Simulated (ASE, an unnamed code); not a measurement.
# 1/2<111> screw dislocation dipole in Li (120 atoms): cheaper and dearer calculations compared

Aim: see how far forces, energy and pressure of 1/2<111> screw dislocation dipole in Li (120 atoms) move when the settings change, and what each change costs.

Calculated with the unnamed code; Kohn-Sham DFT, PBE, PAW (set soft_2), plane waves.

Most raw output is cut from this account.

In doubt: the hybrid run may have settled on a false gap or state (step 3), so the values of those runs are not to be relied on; a hybrid run on one k-point (step 3), which bears on gaps, levels and energies.

**1. Starting point**

The cell holds 120 atoms: 120 Li. Cell: a = 34.391 Å, b = 24.866 Å, c = 3.040 Å, α = 93.5°, β = 90.0°, γ = 90.0°. It derives from Li (bcc). Bcc Li (a = 3.51 Å), x, y, z along [11-2], [-110], [111], 4 x 5 x 1 period; two opposite 1/2<111> screw dislocations along z, half a cell apart on one glide plane, laid by the isotropic elastic field summed over images, cell tilted by half the Burgers vector; not relaxed, displaced by a Gaussian of 0.02 Å.

What the set-up can't give: The cell is under 6 Å thick along one periodic direction, so every atom has periodic images of itself close by, which move with it. The host structure and its lattice constant were typed by rule, without a check against the phase diagram.

**2. Plane-wave single point**

The first run fixes the reference, at a cutoff of 420 eV.

input.yaml reads:

```yaml
crystal:
  lattice:
    - [34.39084, 0.0, 0.0]
    - [0.0, 24.81945, -1.51985]
    - [0.0, 0.0, 3.03975]
  atoms:
    - { symbol: Li, position: [0.87594, 0.09951, 0.175] }
    - { symbol: Li, position: [0.95771, 0.1007, 0.4836] }
    - { symbol: Li, position: [0.75101, 0.99939, 0.16387] }
    - { symbol: Li, position: [0.83319, 0.00118, 0.4744] }
    - { symbol: Li, position: [0.91648, 0.99969, 0.82196] }
    - { symbol: Li, position: [0.87436, 0.29986, 0.19464] }
    - { symbol: Li, position: [0.95836, 0.30047, 0.49735] }
    - { symbol: Li, position: [0.75067, 0.20073, 0.27474] }
    - { symbol: Li, position: [0.83386, 0.19945, 0.5511] }
    - { symbol: Li, position: [0.91612, 0.19978, 0.85431] }
    - { symbol: Li, position: [0.6246, 0.09968, 0.24411] }
    - { symbol: Li, position: [0.70784, 0.09946, 0.56166] }
    - { symbol: Li, position: [0.79102, 0.10019, 0.8799] }
    - { symbol: Li, position: [0.50043, 0.99985, 0.16959] }
    - { symbol: Li, position: [0.5829, 0.00136, 0.50871] }
    - { symbol: Li, position: [0.6663, 0.00015, 0.85015] }
    - { symbol: Li, position: [0.87507, 0.5005, 0.10624] }
    - { symbol: Li, position: [0.95813, 0.49908, 0.45124] }
    - { symbol: Li, position: [0.74988, 0.40047, 0.43277] }
    - { symbol: Li, position: [0.83387, 0.40023, 0.53137] }
    - { symbol: Li, position: [0.91623, 0.40101, 0.82593] }
    - { symbol: Li, position: [0.62483, 0.30039, 0.43557] }
    - { symbol: Li, position: [0.70899, 0.30122, 0.72881] }
    - { symbol: Li, position: [0.79085, 0.29884, 0.94] }
    - { symbol: Li, position: [0.50009, 0.20071, 0.35203] }
    - { symbol: Li, position: [0.58216, 0.19975, 0.68264] }
    - { symbol: Li, position: [0.6668, 0.20061, 0.98367] }
    - { symbol: Li, position: [0.37488, 0.10015, 0.2449] }
    - { symbol: Li, position: [0.45845, 0.1001, 0.58474] }
    - { symbol: Li, position: [0.54189, 0.1001, 0.93214] }
    - { symbol: Li, position: [0.2507, 0.00015, 0.15645] }
    - { symbol: Li, position: [0.33296, 0.00034, 0.5009] }
    - { symbol: Li, position: [0.41647, 4.0e-05, 0.83551] }
    - { symbol: Li, position: [0.87541, 0.69964, 0.07986] }
    - { symbol: Li, position: [0.95857, 0.70048, 0.42179] }
    - { symbol: Li, position: [0.7501, 0.6006, 0.93289] }
    - { symbol: Li, position: [0.83318, 0.60003, 0.36349] }
    - { symbol: Li, position: [0.91685, 0.60068, 0.75047] }
    - { symbol: Li, position: [0.6252, 0.49894, 0.70645] }
    - { symbol: Li, position: [0.70739, 0.5009, 0.08831] }
    - { symbol: Li, position: [0.79165, 0.49938, 0.68146] }
    - { symbol: Li, position: [0.50114, 0.3985, 0.58024] }
    - { symbol: Li, position: [0.58428, 0.40027, 0.89544] }
    - { symbol: Li, position: [0.66717, 0.39985, 0.21285] }
    - { symbol: Li, position: [0.37428, 0.30044, 0.42571] }
    - { symbol: Li, position: [0.45797, 0.30042, 0.77574] }
    - { symbol: Li, position: [0.54213, 0.30004, 0.11913] }
    - { symbol: Li, position: [0.24994, 0.2007, 0.25503] }
    - { symbol: Li, position: [0.33364, 0.20011, 0.63585] }
    - { symbol: Li, position: [0.41703, 0.20019, 0.00778] }
    - { symbol: Li, position: [0.12482, 0.09804, 0.1779] }
    - { symbol: Li, position: [0.20961, 0.10036, 0.52503] }
    - { symbol: Li, position: [0.29159, 0.0999, 0.88537] }
    - { symbol: Li, position: [0.99935, 0.99958, 0.13855] }
    - { symbol: Li, position: [0.08348, 0.99976, 0.48298] }
    - { symbol: Li, position: [0.16657, 0.00079, 0.81979] }
    - { symbol: Li, position: [0.87627, 0.89847, 0.11504] }
    - { symbol: Li, position: [0.95886, 0.90204, 0.45721] }
    - { symbol: Li, position: [0.75003, 0.79982, 0.06368] }
    - { symbol: Li, position: [0.83317, 0.80055, 0.41268] }
    - { symbol: Li, position: [0.91593, 0.80025, 0.77032] }
    - { symbol: Li, position: [0.62575, 0.69991, 0.93278] }
    - { symbol: Li, position: [0.70866, 0.70019, 0.30918] }
    - { symbol: Li, position: [0.79162, 0.70094, 0.69643] }
    - { symbol: Li, position: [0.50111, 0.6009, 0.82132] }
    - { symbol: Li, position: [0.58239, 0.60049, 0.1591] }
    - { symbol: Li, position: [0.66714, 0.60084, 0.52055] }
    - { symbol: Li, position: [0.37548, 0.49955, 0.72932] }
    - { symbol: Li, position: [0.45756, 0.49858, 0.0218] }
    - { symbol: Li, position: [0.54115, 0.4991, 0.37724] }
    - { symbol: Li, position: [0.24981, 0.39892, 0.30049] }
    - { symbol: Li, position: [0.33299, 0.399, 0.86722] }
    - { symbol: Li, position: [0.41703, 0.39965, 0.24109] }
    - { symbol: Li, position: [0.12508, 0.3013, 0.18883] }
    - { symbol: Li, position: [0.20924, 0.30009, 0.56563] }
    - { symbol: Li, position: [0.29309, 0.29956, 0.00867] }
    - { symbol: Li, position: [0.99959, 0.19984, 0.17267] }
    - { symbol: Li, position: [0.08345, 0.20053, 0.52218] }
    [... 36 atom lines left out ...]
    - { symbol: Li, position: [0.29141, 0.90026, 0.77381] }
    - { symbol: Li, position: [0.0, 0.79986, 0.10698] }
    - { symbol: Li, position: [0.0836, 0.79905, 0.44419] }
    - { symbol: Li, position: [0.1672, 0.79984, 0.76169] }
    - { symbol: Li, position: [0.04126, 0.69957, 0.76648] }
    - { symbol: Li, position: [0.04156, 0.89964, 0.78729] }
kpoints:
  mp_grid: { grid: [1, 1, 7] }
hamiltonian:
  xc: pbe
scf:
  occupations: { method: fermi_dirac, width: 0.1 }
output:
  forces: true
  stress: true
  populations: true
  dos:
    method: { smearing: { sigma: 0.08 } }
    de: 0.1
    projected: { site_lists: { Li: [Li] } }
  eigenvalues: true
  write_density: true
  write_potential: true
  volumetric_format: npy
```

On the command line:

```console
$ dft run input.yaml --threads 4 --pin off --max-ram 8192MiB --backend cpu --events-out ev --progress --plain --runs-dir out
```

The job ended after 10 min (4 threads of Arm Neoverse N1, shared host; peak memory 5.8 GiB; 37 min of CPU time).

The program notes that it cut back its work space to fit the memory limit.

Read from the output:

| Item | Value |
| --- | --- |
| free energy | -24562.8314 eV |
| free energy per atom | -204.6903 eV/atom |
| SCF cycles | 7 |
| pressure | -0.8073 GPa |
| r.m.s. force component | 0.02645 eV/Å |
| longest force | 0.1563 eV/Å |
| Fermi energy | 0.8188 eV |
| levels partly filled by over 2 per cent | 94 |
| spilling of the projection | 0.02995 |

The r.m.s. force component of 0.026 eV/Å and the pressure of -0.81 GPa set the scale for the differences below.

**3. Functional PBE0 (Γ alone)**

PBE0 mixes in a quarter of exact exchange at all ranges. Besides, the k-mesh goes from 1×1×7 to 1×1×1.

This step: Kohn-Sham DFT, PBE0, PAW (set soft_2), plane waves (unnamed code).

input.yaml, the sections that differ from step 2:

```yaml
kpoints:
  mp_grid: { grid: [1, 1, 1] }
hamiltonian:
  xc: pbe0
output:
  forces: true
  stress: true
  populations: intrinsic
  dos:
    method: { smearing: { sigma: 0.1 } }
    de: 0.1
    projected: { site_lists: { Li: [Li] } }
  eigenvalues: true
# crystal, scf: as in step 2
```

Run time: 62 min. Hardware: 4 threads; peak memory 6.8 GiB; 3.6 h of CPU time.

The program notes that the gap may close elsewhere in the zone, the gap was narrow in the semilocal warm-up, the stability of the SCF solution was not settled, the exchange threshold is loose for the stress and the SCF threshold is loose for the stress.

Keys that differ from the reference: hamiltonian.xc = "pbe0" and kpoints.mp_grid.grid = [1, 1, 1].

Forces differ from the reference by 6.7 meV/Å r.m.s.; the pressure by -2.6 GPa. It took 62 min and 85 cycles; the reference's time can't be set against it, since the two runs asked for unlike analyses. Against the run at Γ alone with the reference's functional, forces differ by 4.0 meV/Å r.m.s., and the level spacing by +0.14 eV.

**4. Γ point alone**

Γ alone is the cheapest sampling; it is sound only if the cell is large enough.

This step: Kohn-Sham DFT, PBE, PAW (set soft_2), plane waves (unnamed code).

input.yaml, the sections that differ from step 3:

```yaml
hamiltonian:
  xc: pbe
output:
  forces: true
  stress: true
  populations: true
  dos:
    method: { smearing: { sigma: 0.15 } }
    de: 0.1
    projected: { site_lists: { Li: [Li] } }
  eigenvalues: true
# crystal, kpoints, scf: as in step 3
```

Elapsed: 60 s, on 4 threads; peak memory 2.3 GiB; 3.8 min of CPU time.

Forces differ from the reference by 5.6 meV/Å r.m.s.; the energy by -860 meV/atom and the pressure by -2.8 GPa. The setting is coarser than the default on purpose.

**5. Cutoff 250 eV**

A lower cutoff means fewer plane waves; the question is what that does to the forces. It goes from 420 to 250 eV.

input.yaml, the sections that differ from step 4:

```yaml
kpoints:
  mp_grid: { grid: [1, 1, 7] }
output:
  forces: true
  stress: true
  populations: intrinsic
  dos:
    method: { smearing: { sigma: 0.15 } }
    de: 0.1
    projected: { site_lists: { Li: [Li] } }
  eigenvalues: true
basis:
  ecutwfc: "250 eV"
# crystal, hamiltonian, scf: as in step 4
```

Elapsed: 92 s, on 4 threads; peak memory 5.1 GiB.

The run was cut off at its time limit.

The session had allowed this step about 92 s.

Runs without a result: cutoff 250 eV (cut at the time limit).

**6. All settings compared**

Each row is set against the plane-wave reference (Kohn-Sham DFT, PBE, PAW (set soft_2), plane waves; r.m.s. force component 0.0265 eV/Å). Energies are set beside the reference only for runs with its functional, potentials and electron count. Times are for 4 threads of Arm Neoverse N1, shared host. The reference's time includes grids, which some other runs skip.

```tsv
run	Δ force, r.m.s. (meV/Å)	Δ energy (meV/atom)	Δ pressure (GPa)	cycles	time	host memory (GiB)
reference	-	-	-	7	10 min	5.8
functional PBE0 (Γ alone)	6.72	-	-2.64	85	62 min	6.8
Γ point alone	5.58	-860	-2.76	7	60 s	2.3
```

**7. The reference in detail**

With the settings judged, the reference run is read for its physics.

Length of the force by element:

```tsv
element	coordination	atoms	mean length of the force (eV/Å)	spread	least	most
Li	all	120	0.04	0.0224	0.0028	0.156
```

The mean of these charges, 0.090 e, is only the charge that the projection spills.

Löwdin charges by element (they lack the spilled electrons, 0.090 e an atom on average):

```tsv
element	coordination	atoms	mean charge (e)	spread	least	most
Li	all	120	0.0899	0.0039	0.0814	0.105
```

States in the cell by windows of 1 eV, zero at the Fermi level; the larger projections on atomic orbitals stand beside the total:

```tsv
from (eV)	to (eV)	total	Li s
-14	-4	0.0	0.0
-4	-3	5.6	5.6
-3	-2	26.6	26.3
-2	-1	34.0	32.7
-1	0	52.2	44.0
0	1	61.4	28.9
1	2	38.7	10.2
2	3	24.3	4.5
```

The curve was stored every 0.100 eV, coarse against its broadening of 0.08 eV, so these counts are rough.

The stored curve holds about 118 of the 360 electrons; the rest, give or take the few that broadening carries across the Fermi level, lie in deeper levels below its range.

The levels nearest the highest filled one (over half full), pooled over k-points and spins:

```tsv
level less the highest filled one (eV)	occupation
-0.0755	1.44
-0.0397	1.29
-0.0173	1.18
-0.0129	1.16
-0.0076	1.14
0	1.10
0.0225	0.986
0.027	0.964
0.0356	0.921
0.0455	0.872
0.0547	0.827
0.0658	0.774
```

Valence density in the ab plane at fractional z = 0.474, with atoms of Li within 0.2 Å of it. It is the smooth field of the valence electrons, not physical close to the nuclei.

Ten steps, logarithmic in the rise over the least value, from '0' (0.0 e/Å³) to '9' (4.1 e/Å³), each cell a mean:
```
00000377200000000000000000001674000000000000
00000000000000000143000000000000000000001441
00000000000000000698300000000000000000005994
00000000000000000000000000000000000000000000
00000387300000110000000000002673000001100000
00000022000000000000000000000120000000000000
00220000000000000010000004530000000000000330
00331000000000000021000005750000000000001441
00000000000000100000000000000000000001100000
00000000000006994000000000000000000039960000
00000000000000110000000000000000000000100000
04895000000000000000000006750000001000000000
02773000000000000000000005640000000000000000
00000000000000000000012100000000000000000000
10000000000000110000058610000000000000000000
00000000000000000000000000000000000000000000
00000000069830000000000000000000389600000000
00000000024400000000000000000000044200000000
00000033000000000000035400000010000000000000
00000154100000000000046500000120000000000000
00000000000000000000000000000000000000000000
00000000001100000586100000000000011000004883
00000000000000000010000000000000000000000110
00000498400000000000000000003896000000000000
```
Columns run along a (16.0 Å, from fractional 0.27 to 0.73 of the cell), rows up along b (24.9 Å). Atoms in or near the plane, at fractional coordinates: Li at (0.58, 0.00), Li at (0.62, 0.30), Li at (0.33, 0.00), Li at (0.37, 0.30), Li at (0.67, 0.60), Li at (0.71, 0.90), Li at (0.42, 0.60), Li at (0.29, 0.50), Li at (0.46, 0.90).

Electrostatic potential energy in the ab plane at fractional z = 0.474, with atoms of Li within 0.2 Å of it. With pseudopotentials it is smooth inside the atoms' cores, unlike the true potential.

Values in eV, 13 rows by 16 columns, each cell a mean:
```
  3   1  -4   1   3   2   1   1   2   2  -1  -2   3   3   2   1
  2   1   3   2   2   2  -8  -4   3   1   2   3   2   3  -3  -9
  3   1 -11   0   1  -2   2   3   3   3  -6  -5   2  -2   0   3
 -1  -2   2   3   3   2  -2   1   2  -7   0   3   3   3   0  -5
  2   1   2   3   2  -2   1   2   2  -1   1   3   3  -1  -1   1
  3   2   0   2  -1  -8   1   3   2   3   2   2   2  -6  -3   3
 -6  -9   2   0   0   3   3   3   1 -11  -1   2  -2   2   3   2
  0   3   2   3   2  -2   2  -2  -7   2   3   3   3   0   1   2
  3   3   3  -2  -2   2   2   1   1   2   3   1  -4   1   2   1
  3   3   2  -4  -2   3   2   2   2   2   2   0  -6   2   2   1
  1   1  -7   1   3   3   3  -3  -7   2  -2  -1   3   3   3   2
  3   3   3  -1   0   2  -8  -3   3   3   3   2  -2   2  -3  -9
  3   1  -6   0   3   2   2   2   2   3  -3  -4   2   3   2   2
```
Columns run along a (16.0 Å, from fractional 0.27 to 0.73 of the cell; values clipped at the 3rd and 97th percentile), rows up along b (24.9 Å). Atoms in or near the plane, at fractional coordinates: Li at (0.58, 0.00), Li at (0.62, 0.30), Li at (0.33, 0.00), Li at (0.37, 0.30), Li at (0.67, 0.60), Li at (0.71, 0.90), Li at (0.42, 0.60), Li at (0.29, 0.50), Li at (0.46, 0.90).

Löwdin charges run from +0.08 to +0.10 e, about a mean that is the spilled charge alone. Among metals such projection charges depend strongly on the orbitals used and are no measure of ionicity.

**8. Structure statistics**

Bonds and neighbours are counted at the geometry of the runs.

Density 0.533 g/cm³, 21.62 Å³ an atom.

Pair distribution function in bins of 0.2 Å:

```tsv
r (Å)	total
2.80	0.09
3.00	6.49
3.20	0.95
3.40	1.90
3.60	2.06
3.80	0.12
4.00	0.05
4.20	0.01
4.40	0.02
4.60	0.07
4.80	0.63
5.00	3.13
5.20	0.33
5.40	0.10
5.60	0.88
5.80	3.73
6.00	2.42
6.20	0.71
6.40	0.08
6.60	0.08
6.80	0.24
7.00	0.52
7.20	0.29
7.40	0.39
7.60	2.59
7.80	2.46
```

The surroundings of Li94, which bears the longest force, nearest first, numbered as they follow in the input and with coordinates relative to it.

```tsv
atom	x	y	z	distance (Å)	Löwdin charge (e)	Fx	Fy	Fz (eV/Å)
Li94	0.00	0.00	0.00	0.00	0.10	-0.136	0.076	-0.011
Li95	2.84	0.03	0.25	2.85	0.10	0.091	0.025	0.020
Li71	1.40	-2.49	-0.15	2.86	0.10	0.019	-0.068	-0.020
Li111	-1.45	2.52	0.84	3.03	0.09	-0.017	-0.035	0.015
Li94	0.00	0.00	-3.04	3.04	0.10	-0.136	0.076	-0.011
Li94	0.00	0.00	3.04	3.04	0.10	-0.136	0.076	-0.011
Li93	-2.92	0.04	-0.87	3.05	0.09	0.026	-0.016	-0.011
Li90	1.41	2.50	-1.44	3.21	0.08	0.004	-0.034	0.007
Li98	-1.46	-2.46	1.47	3.21	0.08	0.019	0.017	0.004
Li98	-1.46	-2.46	-1.57	3.26	0.08	0.019	0.017	0.004
Li90	1.41	2.50	1.60	3.29	0.08	0.004	-0.034	0.007
```

**9. Results**

| Quantity | Value |
| --- | --- |
| free energy per atom | -204.6903 eV/atom |
| density | 0.533 g/cm³ |
| pressure | -0.8073 GPa |
| r.m.s. force component | 0.02645 eV/Å |
| wall time of the 4 DFT runs | 75 min |

In words: The setting Γ point alone changes forces by 5.6 meV/Å r.m.s.

94 levels are partly filled, by over 2 % (on the run's k-points), as in a metal.

[Logs are printed without paths, hosts, clocks, repeated set-up lines and the standing remarks that a program may print on its own settings, such as how far it seeks lower states.]

[Hosts, paths, dates, database ids (printed as entryN), source tags and the programs' standing remarks are cut or masked in the printed files.]
